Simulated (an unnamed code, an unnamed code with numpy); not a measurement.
# NaCuCl2 (invented, alpha-NaFeO2 type): photoexcited carriers and the lattice, part 3 of 3

Aim: how do the phonons, stress and gap of NaCuCl2 (invented, alpha-NaFeO2 type) respond when electrons are lifted over the gap? The cell was relaxed beforehand at this level; its volume lies 7.1 % under that of the starting entry.

unnamed code; DFT PBEsol, scalar-relativistic, plane waves, PAW.

So far. Step 3 (Ground state, excited electrons 0 e/cell): At this level the gap is 1.49 eV on the k-mesh of the self-consistent run, which can miss the band edges. The relaxed cell has a = 3.750, c = 18.122 Å (conventional setting).

### Step 9. Self-consistent run, excited carriers

The input, input.yaml:

```yaml
crystal:
  lattice:
    - [1.8750008923, 1.0825324311, 6.0407497471]
    - [-1.8750008923, 1.0825324311, 6.0407497471]
    - [0.0, -2.1650643787, 6.0407498337]
  atoms:
    - { symbol: Na, position: [1.0, 0.0, 0.0] }
    - { symbol: Cu, position: [0.5, 0.5, 0.5] }
    - { symbol: Cl, position: [0.2391567718, 0.2391567718, 0.2391567718] }
    - { symbol: Cl, position: [0.7608432282, 0.7608432282, 0.7608432282] }
kpoints:
  mp_grid: { grid: [9, 9, 9] }
hamiltonian:
  xc: pbesol
scf:
  occupations: { method: fermi_dirac, width: 0.05, conduction_electrons: 0.4 }
  n_extra_bands: 10
output:
  forces: true
  stress: true
  eigenvalues: true
  populations: true
```

The run is started by

```console
> dft run input.yaml --threads 4 --pin off --max-ram 8192MiB --backend cpu --events-out ev --progress --plain --runs-dir out
```

Numbers of over 12 decimals in the logs are rounded to 6 here.

Log:

```text
[...]
Crystal: 4 atoms, lattice volume = 73.567 Å³
Basis set: ecut = 420 eV, 1443 PW (Γ), FFT grids on a1−a3, a2−a3, a3, exchange–correlation on 54×54×90 points (8 copies of the dense FFT grid, shifted against one another)
Bands: 32, of which v1, the nominal top of the filled ones, is band 21 counted from 1 (20 counted from 0)
Symmetry: 12 space group operations
[...]
k-point 2: bands = [... 17 lower, 5.0319, 5.1482, 5.6506, 5.8520, 9.7604, 11.3866, 12.2588, 14.0866, ... 7 higher]
  k-point 84: bands = [... 17 lower, 4.9228, 5.1323, 5.7996, 5.9568, 9.9220, 10.7026, 12.6810, 13.3702, ... 7 higher]
--- Löwdin populations: 4 sites ---
  site symbol       q [e]
     0     Na      8.4107
     1     Cu     18.3802
     2     Cl      7.5186
     3     Cl      7.5186
  spilling = 0.004091 (of n_electrons = 42.000000)
[key lines of the parts left out:]
SCF converged after 12 iterations
Free energy (F): -10188.933622 eV
Fermi energy:    7.881338 (holes 5.938625, electrons 9.824052) eV
P = ⅓ Tr σ = 3.1805 GPa (31.805 kbar)
```

It took 7.2 s on 4 threads of Intel Xeon Platinum 8259CL at 2.50GHz (Skylake/Cascade Lake), shared host; peak memory 0.54 GiB.

### Step 10. Phonons, excited electrons 0.4 e/cell

input.yaml: that of step 9 with these lines changed.

```diff
@@ -18,5 +18,5 @@
 output:
-  forces: true
-  stress: true
   eigenvalues: true
-  populations: true
+phonons:
+  method: fd
+  supercell: [1, 1, 1]
```

Log:

```text
[...]
Crystal: 4 atoms, lattice volume = 73.567 Å³
Basis set: ecut = 420 eV, 1443 PW (Γ), exchange–correlation on 90×90×90 points (8 copies of the dense FFT grid, shifted against one another)
Bands: 32, of which v1, the nominal top of the filled ones, is band 21 counted from 1 (20 counted from 0)
Symmetry: 12 space group operations
k-points: 85 of 729
[...]
k-point 2: bands = [... 17 lower, 5.0319, 5.1483, 5.6506, 5.8520, 9.7604, 11.3866, 12.2588, 14.0866, ... 7 higher]
  k-point 84: bands = [... 17 lower, 4.9228, 5.1323, 5.7996, 5.9568, 9.9220, 10.7026, 12.6809, 13.3702, ... 7 higher]
[...]
ASR residual: 3.976e-4 → 0.000e0 eV/Å²; symmetrization residual: 3.377e-4 eV/Å²
  largest component of a force at the reference: 4.5e-2 eV/Å
  ASR residual per site (eV/Å²): 1.54e-4 3.98e-4 1.97e-5 1.97e-5
[...]
[key lines of the parts left out:]
SCF converged after 16 iterations
Free energy (F): -10188.933622 eV
Fermi energy:    7.881345 (holes 5.938632, electrons 9.824059) eV
```

The job ended after 71 s (4 threads; peak memory 0.91 GiB).

### Step 11. The series

This step: DFT PBEsol, scalar-relativistic, plane waves, PAW (unnamed code with numpy post-processing).

At the cell of the ground state; adiabatic phonons, no LO-TO term. Series, by row:

```
x electrons a cell held in the conduction bands (e/cell)  carriers (cm^-3)  pressure change (GPa)  gap between the band sets (eV)  Fermi level - valence top (eV)  largest force component (eV/Å)  highest Γ mode (cm⁻¹)  lowest optical Γ mode (cm⁻¹)  lowest mode off Γ (cm⁻¹)
                                                       0                 0                      0                            1.49                               -                         6.00e-4                  215.1                          34.4                         -
                                                    0.04           5.44e20                  0.379                           1.577                               -                          0.0051                  211.7                            42                         -
                                                    0.16           2.17e21                  1.507                           1.819                               -                          0.0087                  200.4                          57.1                         -
                                                     0.4           5.44e21                  3.176                           2.221                               -                          0.0454                  192.5                          76.6                         -
```

Frequency against x electrons a cell held in the conduction bands:

```
x electrons a cell held in the conduction bands (e/cell)  highest Γ mode (cm⁻¹)  lowest optical Γ mode (cm⁻¹)
                                                   0.000                    215                          34.4
                                                   0.040                    212                            42
                                                   0.160                    200                          57.1
                                                   0.400                    192                          76.6
```

### Step 12. Outcome

```json
{"x electrons a cell held in the conduction bands (e/cell), first and last": "0 and 0.4", "carriers (cm^-3), first and last": "0 and 5.44e21", "pressure change (GPa), first and last": "0 and 3.176", "gap between the band sets (eV), first and last": "1.490 and 2.221", "largest force component (eV/Å), first and last": "6.00e-4 and 0.0454", "highest Γ mode (cm⁻¹), first and last": "215.1 and 192.5", "lowest optical Γ mode (cm⁻¹), first and last": "34.4 and 76.6"}
```

With 0.4 excited electrons a cell the highest zone-centre frequency falls by 10.5 %. The highest zone-centre frequency goes from 215 to 192 cm⁻¹ at the last point. At the last point the carriers raise the mean pressure on the clamped cell by 3.2 GPa. Frequencies are ranked by size, not followed by pattern, so where modes cross a single mode can soften far more than these figures show. In the members of the series only the zone centre was solved for the phonons. The ions stay at their ground-state places. The gap column is the Kohn–Sham value and leaves out the change in screened exchange among the carriers. Electrons and holes keep separate Fermi levels, as after a light pulse and before recombination. The structure was built on a prototype and is not known to exist; its stability against other structures was not tested.

[Launcher and loader lines and one remark on files are left out of these logs.]

[Logs are printed without paths, hosts, clocks, repeated set-up lines and the standing remarks that a program may print on its own settings, such as how far it seeks lower states.]

[Hosts, paths, dates, database ids (printed as entryN), source tags and the programs' standing remarks are cut or masked in the printed files.]
